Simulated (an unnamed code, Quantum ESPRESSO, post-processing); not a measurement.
# honeycomb PN, layer by layer, part 5 of 7

Wanted: polarisability and band edges of honeycomb PN, layer by layer.

Quantum ESPRESSO 7.5; plane-wave DFT, PBE, GBRV ultrasoft pseudopotentials; geometry by the unnamed code with PAW datasets.

So far. Step 7 (Band structure, 1 layer: no field): Along this path the valence top lies between K and Γ and the conduction bottom at M. Step 13 (Electrostatic potential, 2 layers): The slope in the vacuum is 0.100 eV/Å for an applied 0.10 V/Å, as it should be.

## 14. Band structure, 2 layers: no field

File n2.f0.bands.in:

```
&control
  prefix = 'n2.f0.bands'
  outdir = './out'
  pseudo_dir = './pseudo'
  calculation = 'bands'
  tefield = .true.
  dipfield = .true.
/
&system
  ibrav = 0
  nat = 4
  ntyp = 2
  ecutwfc = 40
  ecutrho = 200
  occupations = 'smearing'
  smearing = 'fd'
  degauss = 0.004
  edir = 3
  emaxpos = 0.97
  eopreg = 0.04
  eamp = 0.0
  nbnd = 14
/
&electrons
  conv_thr = 1e-07
  mixing_beta = 0.4
  electron_maxstep = 120
  mixing_mode = 'local-TF'
/
ATOMIC_SPECIES
  N   14.0070  n_pbe_v1.2.uspp.F.UPF
  P   30.9738  p_pbe_v1.5.uspp.F.UPF
CELL_PARAMETERS angstrom
  2.71350163012443 0.00000000000000 -0.00000000000000
  -1.35675081506221 2.34996134489824 -0.00000000000000
  -0.00000000000000 -0.00000000000000 22.02000000000000
ATOMIC_POSITIONS crystal
  N   0.666666666667 0.333333333333 0.377788579516
  P   0.333333333333 0.666666666667 0.417284122501
  N   0.333333333333 0.666666666667 0.582742353144
  P   0.666666666667 0.333333333333 0.622184944838
K_POINTS crystal_b
4
  0.0000000000 0.0000000000 0.0000000000 12
  0.5000000000 0.0000000000 0.0000000000 12
  0.3333333333 0.3333333333 0.0000000000 12
  0.0000000000 0.0000000000 0.0000000000 1
```

Started as:

```console
$ cp -r out/n2.f0.save out/n2.f0.bands.save
$ cp out/n2.f0.xml out/n2.f0.bands.xml
$ OMP_NUM_THREADS=1 mpirun -n 2 pw.x -nk 2 -in n2.f0.bands.in > n2.f0.bands.out
```

Output:

```text
[banner, memory and clock lines left out]
Program PWSCF v.7.5 starts

          URL

     Presently no symmetry can be used with electric field

     Atomic positions and unit cell read from directory:
     ./out/n2.f0.bands.save/

     G-vector sticks info

     bravais-lattice index     =            0
     lattice parameter (alat)  =       5.1278  a.u.
     unit-cell volume          =     947.5556 (a.u.)^3
     number of atoms/cell      =            4
     number of atomic types    =            2
     number of electrons       =        20.00
     number of Kohn-Sham states=           14
     kinetic-energy cutoff     =      40.0000  Ry
     charge density cutoff     =     200.0000  Ry
     Exchange-correlation=  SLA  PW   PBX  PBC
                           (   1   4   3   4   0   0   0)

     celldm(1)=   5.127775  celldm(2)=   0.000000  celldm(3)=   0.000000
     celldm(4)=   0.000000  celldm(5)=   0.000000  celldm(6)=   0.000000

     crystal axes: (cart. coord. in units of alat)
               a(1) = (   1.000000   0.000000  -0.000000 )
               a(2) = (  -0.500000   0.866025  -0.000000 )
               a(3) = (  -0.000000  -0.000000   8.114976 )

     reciprocal axes: (cart. coord. in units 2 pi/alat)
               b(1) = (  1.000000  0.577350  0.000000 )
               b(2) = (  0.000000  1.154701  0.000000 )
               b(3) = (  0.000000  0.000000  0.123229 )

     PseudoPot. # 1 for N  read from file:
     ./pseudo/n_pbe_v1.2.uspp.F.UPF
     Pseudo is Ultrasoft + core correction, Zval =  5.0
     Generated by new atomic code, or converted to UPF format
     Using radial grid of  729 points,  4 beta functions with:
                l(1) =   0
                l(2) =   0
                l(3) =   1
                l(4) =   1
     Q(r) pseudized with  8 coefficients,  rinner =    0.900   0.900   0.900

     PseudoPot. # 2 for P  read from file:
     ./pseudo/p_pbe_v1.5.uspp.F.UPF
     Pseudo is Ultrasoft + core correction, Zval =  5.0
     Generated by new atomic code, or converted to UPF format
     Using radial grid of  903 points,  6 beta functions with:
                l(1) =   0
                l(2) =   0
                l(3) =   1
                l(4) =   1
                l(5) =   2
                l(6) =   2
     Q(r) pseudized with  8 coefficients,  rinner =    1.300   1.300   1.300
                                                       1.300   1.300

     atomic species   valence    mass     pseudopotential
     N                 5.00    14.00700     N ( 1.00)
     P                 5.00    30.97380     P ( 1.00)

     No symmetry found

   Cartesian axes

     site n.     atom                  positions (alat units)
         1        N      tau(   1) = (   0.5000000   0.2886751   3.0657452  )
         2        P      tau(   2) = (  -0.0000000   0.5773503   3.3862505  )
         3        N      tau(   3) = (  -0.0000000   0.5773503   4.7289401  )
         4        P      tau(   4) = (   0.5000000   0.2886751   5.0490158  )

     number of k points=    37  Fermi-Dirac smearing, width (Ry)=  0.0040
                       cart. coord. in units 2pi/alat
        k(    1) = (   0.0000000   0.0000000   0.0000000), wk =   0.0540541
        k(    2) = (   0.0416667   0.0240563   0.0000000), wk =   0.0540541
        k(    3) = (   0.0833333   0.0481125   0.0000000), wk =   0.0540541
        k(    4) = (   0.1250000   0.0721688   0.0000000), wk =   0.0540541
        k(    5) = (   0.1666667   0.0962250   0.0000000), wk =   0.0540541
        k(    6) = (   0.2083333   0.1202813   0.0000000), wk =   0.0540541
        k(    7) = (   0.2500000   0.1443376   0.0000000), wk =   0.0540541
        k(    8) = (   0.2916667   0.1683938   0.0000000), wk =   0.0540541
        k(    9) = (   0.3333333   0.1924501   0.0000000), wk =   0.0540541
        k(   10) = (   0.3750000   0.2165064   0.0000000), wk =   0.0540541
        k(   11) = (   0.4166667   0.2405626   0.0000000), wk =   0.0540541
        k(   12) = (   0.4583333   0.2646189   0.0000000), wk =   0.0540541
        k(   13) = (   0.5000000   0.2886751   0.0000000), wk =   0.0540541
        k(   14) = (   0.4861111   0.3127314   0.0000000), wk =   0.0540541
        k(   15) = (   0.4722222   0.3367877   0.0000000), wk =   0.0540541
        k(   16) = (   0.4583333   0.3608439   0.0000000), wk =   0.0540541
        k(   17) = (   0.4444444   0.3849002   0.0000000), wk =   0.0540541
        k(   18) = (   0.4305556   0.4089564   0.0000000), wk =   0.0540541
        k(   19) = (   0.4166667   0.4330127   0.0000000), wk =   0.0540541
        k(   20) = (   0.4027778   0.4570690   0.0000000), wk =   0.0540541
        k(   21) = (   0.3888889   0.4811252   0.0000000), wk =   0.0540541
        k(   22) = (   0.3750000   0.5051815   0.0000000), wk =   0.0540541
        k(   23) = (   0.3611111   0.5292377   0.0000000), wk =   0.0540541
        k(   24) = (   0.3472222   0.5532940   0.0000000), wk =   0.0540541
        k(   25) = (   0.3333333   0.5773503   0.0000000), wk =   0.0540541
        k(   26) = (   0.3055556   0.5292377   0.0000000), wk =   0.0540541
        k(   27) = (   0.2777778   0.4811252   0.0000000), wk =   0.0540541
        k(   28) = (   0.2500000   0.4330127   0.0000000), wk =   0.0540541
        k(   29) = (   0.2222222   0.3849002   0.0000000), wk =   0.0540541
        k(   30) = (   0.1944444   0.3367877   0.0000000), wk =   0.0540541
        k(   31) = (   0.1666667   0.2886751   0.0000000), wk =   0.0540541
        k(   32) = (   0.1388889   0.2405626   0.0000000), wk =   0.0540541
        k(   33) = (   0.1111111   0.1924501   0.0000000), wk =   0.0540541
        k(   34) = (   0.0833333   0.1443376   0.0000000), wk =   0.0540541
        k(   35) = (   0.0555556   0.0962250   0.0000000), wk =   0.0540541
        k(   36) = (   0.0277778   0.0481125   0.0000000), wk =   0.0540541
        k(   37) = (   0.0000000   0.0000000   0.0000000), wk =   0.0540541

     Dense  grid:    45271 G-vectors     FFT dimensions: (  24,  24, 192)

     Smooth grid:    32441 G-vectors     FFT dimensions: (  24,  24, 180)

     The potential is recalculated from file :
     ./out/n2.f0.bands.save/charge-density

     negative rho (up, down):  2.596E-04 0.000E+00

     Adding external electric field

     Computed dipole along edir(3) :
        Dipole                0.1017 Ry au,          0.2586 Debye
        Dipole field          0.0013 Ry au,

        Potential amp.       -0.1078 Ry
        Total length         39.9473 bohr

     Starting wfcs are   16 randomized atomic wfcs

     Band Structure Calculation
     Davidson diagonalization with overlap
     c_bands:  1 eigenvalues not converged

     ethr =  5.00E-10,  avg # of iterations = 78.4

     End of band structure calculation

          k = 0.0000 0.0000 0.0000 (  4019 PWs)   bands (ev):

   -22.1521 -21.3738 -10.4073  -9.5998  -4.8005  -4.8005  -4.0177  -4.0177
    -3.4160  -2.2945   2.3947   3.3525   3.8773   4.4431

          k = 0.0417 0.0241 0.0000 (  4021 PWs)   bands (ev):

   -22.1160 -21.3377 -10.3745  -9.5674  -5.0231  -4.8498  -4.2396  -4.0670
    -3.3613  -2.2472   2.5201   3.4860   3.9292   4.3235

          k = 0.0833 0.0481 0.0000 (  4011 PWs)   bands (ev):

   -22.0081 -21.2298 -10.2779  -9.4724  -5.5986  -4.9898  -4.8142  -4.2071
    -3.2443  -2.1421   2.8079   3.7493   3.9237   4.2290

          k = 0.1250 0.0722 0.0000 (  3999 PWs)   bands (ev):

   -21.8296 -21.0513 -10.1259  -9.3237  -6.3802  -5.5959  -5.2000  -4.4175
    -3.1043  -2.0197   2.9157   3.6632   3.7837   4.5253

          k = 0.1667 0.0962 0.0000 (  4009 PWs)   bands (ev):

   -21.5827 -20.8043  -9.9433  -9.1483  -7.2451  -6.4615  -5.4546  -4.6721
    -2.9512  -1.8945   2.4838   3.2583   3.8989   4.9311

          k = 0.2083 0.1203 0.0000 (  4039 PWs)   bands (ev):

   -21.2709 -20.4924  -9.8225  -9.0454  -8.0347  -7.2530  -5.7281  -4.9458
    -2.7966  -1.7788   1.8744   2.6369   4.1907   5.2639

          k = 0.2500 0.1443 0.0000 (  4055 PWs)   bands (ev):

   -20.8997 -20.1210 -10.0718  -9.3076  -8.4148  -7.6221  -5.9990  -5.2168
    -2.6636  -1.6946   1.2437   2.0018   4.3381   5.3189

          k = 0.2917 0.1684 0.0000 (  4073 PWs)   bands (ev):

   -20.4779 -19.6991 -10.7953 -10.0228  -8.2550  -7.4501  -6.2507  -5.4686
    -2.5910  -1.6773   0.6445   1.4003   4.2349   5.1609

          k = 0.3333 0.1925 0.0000 (  4059 PWs)   bands (ev):

   -20.0200 -19.2411 -11.6511 -10.8753  -7.8557  -7.0503  -6.4704  -5.6884
    -2.6344  -1.7751   0.1287   0.8843   4.0143   4.9134

          k = 0.3750 0.2165 0.0000 (  4071 PWs)   bands (ev):

   -19.5511 -18.7720 -12.4726 -11.6957  -7.3707  -6.6494  -6.5673  -5.8674
    -2.8433  -2.0256  -0.2501   0.5084   3.8233   4.6893

          k = 0.4167 0.2406 0.0000 (  4073 PWs)   bands (ev):

   -19.1153 -18.3360 -13.1746 -12.3974  -6.8710  -6.7812  -6.0704  -5.9992
    -3.1968  -2.4021  -0.4756   0.2859   3.7097   4.5353

          k = 0.4583 0.2646 0.0000 (  4067 PWs)   bands (ev):

   -18.7868 -18.0073 -13.6673 -12.8901  -6.8618  -6.4490  -6.0799  -5.6516
    -3.5636  -2.7803  -0.5832   0.1792   3.6624   4.4521

          k = 0.5000 0.2887 0.0000 (  4070 PWs)   bands (ev):

   -18.6605 -17.8810 -13.8490 -13.0718  -6.8889  -6.2685  -6.1070  -5.4732
    -3.7308  -2.9522  -0.6141   0.1484   3.6516   4.4265

          k = 0.4861 0.3127 0.0000 (  4056 PWs)   bands (ev):

   -18.6525 -17.8730 -13.8387 -13.0615  -6.9882  -6.2431  -6.2025  -5.4434
    -3.7230  -2.9441  -0.5593   0.2031   3.6914   4.4652

          k = 0.4722 0.3368 0.0000 (  4066 PWs)   bands (ev):

   -18.6288 -17.8493 -13.8079 -13.0307  -7.2479  -6.4684  -6.1745  -5.3794
    -3.7000  -2.9205  -0.4114   0.3508   3.8125   4.5834

          k = 0.4583 0.3608 0.0000 (  4066 PWs)   bands (ev):

   -18.5900 -17.8105 -13.7573 -12.9801  -7.6137  -6.8342  -6.1016  -5.3049
    -3.6634  -2.8833  -0.2120   0.5499   4.0185   4.7837

          k = 0.4444 0.3849 0.0000 (  4068 PWs)   bands (ev):

   -18.5373 -17.7577 -13.6880 -12.9108  -8.0464  -7.2672  -6.0208  -5.2232
    -3.6151  -2.8350  -0.0107   0.7508   4.2986   4.7626

          k = 0.4306 0.4090 0.0000 (  4054 PWs)   bands (ev):

   -18.4722 -17.6926 -13.6020 -12.8247  -8.5152  -7.7361  -5.9310  -5.1329
    -3.5578  -2.7785   0.1489   0.9102   4.3719   4.7941

          k = 0.4167 0.4330 0.0000 (  4053 PWs)   bands (ev):

   -18.3971 -17.6175 -13.5020 -12.7247  -8.9943  -8.2154  -5.8318  -5.0336
    -3.4953  -2.7174   0.2393   1.0007   4.1398   4.8806

          k = 0.4028 0.4571 0.0000 (  4045 PWs)   bands (ev):

   -18.3155 -17.5358 -13.3926 -12.6153  -9.4613  -8.6824  -5.7247  -4.9267
    -3.4326  -2.6569   0.2521   1.0139   3.9332   4.6721

          k = 0.3889 0.4811 0.0000 (  4041 PWs)   bands (ev):

   -18.2315 -17.4518 -13.2807 -12.5033  -9.8944  -9.1156  -5.6131  -4.8155
    -3.3759  -2.6031   0.1976   0.9605   3.7842   4.5183

          k = 0.3750 0.5052 0.0000 (  4047 PWs)   bands (ev):

   -18.1512 -17.3714 -13.1764 -12.3990 -10.2703  -9.4916  -5.5031  -4.7062
    -3.3321  -2.5628   0.1020   0.8662   3.6924   4.4197

          k = 0.3611 0.5292 0.0000 (  4023 PWs)   bands (ev):

   -18.0818 -17.3020 -13.0931 -12.3157 -10.5630  -9.7844  -5.4040  -4.6081
    -3.3067  -2.5413  -0.0010   0.7647   3.6460   4.3656

          k = 0.3472 0.5533 0.0000 (  4031 PWs)   bands (ev):

   -18.0326 -17.2528 -13.0438 -12.2664 -10.7471  -9.9685  -5.3302  -4.5353
    -3.2996  -2.5376  -0.0786   0.6882   3.6290   4.3423

          k = 0.3333 0.5774 0.0000 (  4029 PWs)   bands (ev):

   -18.0139 -17.2341 -13.0303 -12.2528 -10.8082 -10.0297  -5.3008  -4.5064
    -3.3012  -2.5407  -0.1075   0.6598   3.6262   4.3368

          k = 0.3056 0.5292 0.0000 (  4031 PWs)   bands (ev):

   -18.1062 -17.3264 -13.0266 -12.2492 -10.6030  -9.8244  -5.4502  -4.6532
    -3.2542  -2.4863   0.0100   0.7751   3.6193   4.3446

          k = 0.2778 0.4811 0.0000 (  4053 PWs)   bands (ev):

   -18.3995 -17.6200 -12.8732 -12.0959 -10.1145  -9.3357  -5.8869  -5.0857
    -3.0724  -2.2893   0.3191   1.0783   3.5848   4.3539

          k = 0.2500 0.4330 0.0000 (  4053 PWs)   bands (ev):

   -18.8582 -18.0788 -12.4832 -11.7061  -9.4765  -8.6974  -6.4829  -5.6790
    -2.8222  -2.0218   0.7319   1.4832   3.5612   4.3807

          k = 0.2222 0.3849 0.0000 (  4041 PWs)   bands (ev):

   -19.4042 -18.6251 -11.8884 -11.1119  -8.7604  -7.9811  -7.1106  -6.3048
    -2.6116  -1.7854   1.1717   1.9171   3.6281   4.4735

          k = 0.1944 0.3368 0.0000 (  4055 PWs)   bands (ev):

   -19.9687 -19.1898 -11.1561 -10.3814  -8.0497  -7.6507  -7.2653  -6.8444
    -2.5121  -1.6445   1.5925   2.3374   3.8325   4.6700

          k = 0.1667 0.2887 0.0000 (  4023 PWs)   bands (ev):

   -20.5058 -19.7271 -10.3872  -9.6177  -8.1723  -7.3731  -7.2117  -6.4334
    -2.5406  -1.6174   1.9872   2.7365   4.1367   4.9373

          k = 0.1389 0.2406 0.0000 (  4043 PWs)   bands (ev):

   -20.9875 -20.2090  -9.8470  -9.0822  -8.2093  -7.4233  -6.5205  -5.7392
    -2.6669  -1.6845   2.3810   3.1349   4.3122   4.5418

          k = 0.1111 0.1925 0.0000 (  4023 PWs)   bands (ev):

   -21.3969 -20.6184  -9.8356  -9.0484  -7.6139  -6.8308  -5.9087  -5.1269
    -2.8434  -1.8091   2.8074   3.5650   3.8850   4.5521

          k = 0.0833 0.1443 0.0000 (  4021 PWs)   bands (ev):

   -21.7233 -20.9449 -10.0411  -9.2414  -6.7125  -5.9282  -5.4195  -4.6372
    -3.0297  -1.9567   3.2272   3.4808   4.0224   4.3949

          k = 0.0556 0.0962 0.0000 (  4011 PWs)   bands (ev):

   -21.9603 -21.1820 -10.2361  -9.4314  -5.8068  -5.0719  -5.0222  -4.2892
    -3.2017  -2.1041   2.9393   3.7769   3.9873   4.1756

          k = 0.0278 0.0481 0.0000 (  4023 PWs)   bands (ev):

   -22.1040 -21.3257 -10.3636  -9.5567  -5.0916  -4.8675  -4.3079  -4.0847
    -3.3456  -2.2332   2.5593   3.5275   3.9461   4.2835

          k = 0.0000 0.0000 0.0000 (  4019 PWs)   bands (ev):

   -22.1521 -21.3738 -10.4073  -9.5998  -4.8005  -4.8005  -4.0177  -4.0177
    -3.4160  -2.2945   2.3947   3.3525   3.8773   4.4431

     XML data file, pseudopotentials, collected wavefunctions

```

Numbers from this step:

```
dipole along the normal              : 0.05384 e·Å
valence top, on the run's zero       : -1.617 eV
conduction bottom, on the run's zero : -0.6141 eV
gap by band count                    : 1.003 eV
```

Band numbers count within the set of bands kept for display. The electronic bands at the labelled points (eV, zero at the highest filled level of the SCF mesh; v1 is the highest filled band, c1 the lowest empty one):

```
  point     v4     v3     v2     v1    c1    c2    c3    c4
      Γ  -2.40  -2.40  -1.80  -0.68  4.01  4.97  5.49  6.06
halfway  -4.38  -3.60  -1.05  -0.08  2.86  3.62  5.96  6.94
      M  -4.49  -3.86  -2.11  -1.33  1.00  1.77  5.27  6.04
halfway  -4.21  -3.42  -1.88  -1.10  1.86  2.62  5.76  6.50
      K  -3.68  -2.89  -1.68  -0.92  1.51  2.28  5.24  5.95
halfway  -5.59  -4.82  -0.92   0.00  3.60  4.35  5.75  6.55
      Γ  -2.40  -2.40  -1.80  -0.68  4.01  4.97  5.49  6.06
```

Along this path the valence top lies between K and Γ and the conduction bottom at M.

## 15. Polarisability from the dipole between 0 and 0.1 V/A, 2 layers

Read from the output:

```
polarisability a cell      : 3.022 Å³
sheet polarisability 4πα/A : 5.956 Å
```

The change of the potential energy, second field less first by z:

```
z (Å)  change of the potential energy, second field less first (eV)
  0.0                                                        -0.411
  0.5                                                        -0.763
  1.0                                                        -0.713
  1.5                                                        -0.663
  2.0                                                        -0.613
  2.5                                                        -0.563
  3.0                                                        -0.513
  3.5                                                        -0.463
  4.0                                                        -0.413
  4.5                                                        -0.363
  5.0                                                        -0.313
  5.5                                                        -0.263
  6.0                                                        -0.214
  6.5                                                        -0.166
  7.0                                                        -0.122
  7.5                                                       -0.0885
  8.0                                                       -0.0701
  8.5                                                       -0.0618
  9.0                                                       -0.0588
  9.5                                                       -0.0537
 10.0                                                       -0.0468
 10.5                                                       -0.0304
 11.0                                                       -6.7e-4
 11.5                                                        0.0348
 12.0                                                        0.0654
 12.5                                                        0.0826
 13.0                                                        0.0900
 13.5                                                        0.0927
 14.0                                                        0.0973
 14.5                                                         0.104
 15.0                                                         0.121
 15.5                                                         0.153
 16.0                                                         0.196
 16.5                                                         0.243
 17.0                                                         0.292
 17.5                                                         0.342
 18.0                                                         0.392
 18.5                                                         0.442
 19.0                                                         0.492
 19.5                                                         0.542
 20.0                                                         0.592
 20.5                                                         0.642
 21.0                                                         0.692
 21.5                                                         0.485
```

[end of part 5 of 7]

[Logs are printed without paths, hosts, clocks, repeated set-up lines and the standing remarks that a program may print on its own settings, such as how far it seeks lower states.]

[Hosts, paths, dates, database ids (printed as entryN), source tags and the programs' standing remarks are cut or masked in the printed files.]

[Maps of the electrostatic potential energy from the unnamed code leave out the sawtooth potential of an applied field or a dipole correction, so their vacuum need not be flat; planar profiles and work functions include it.]
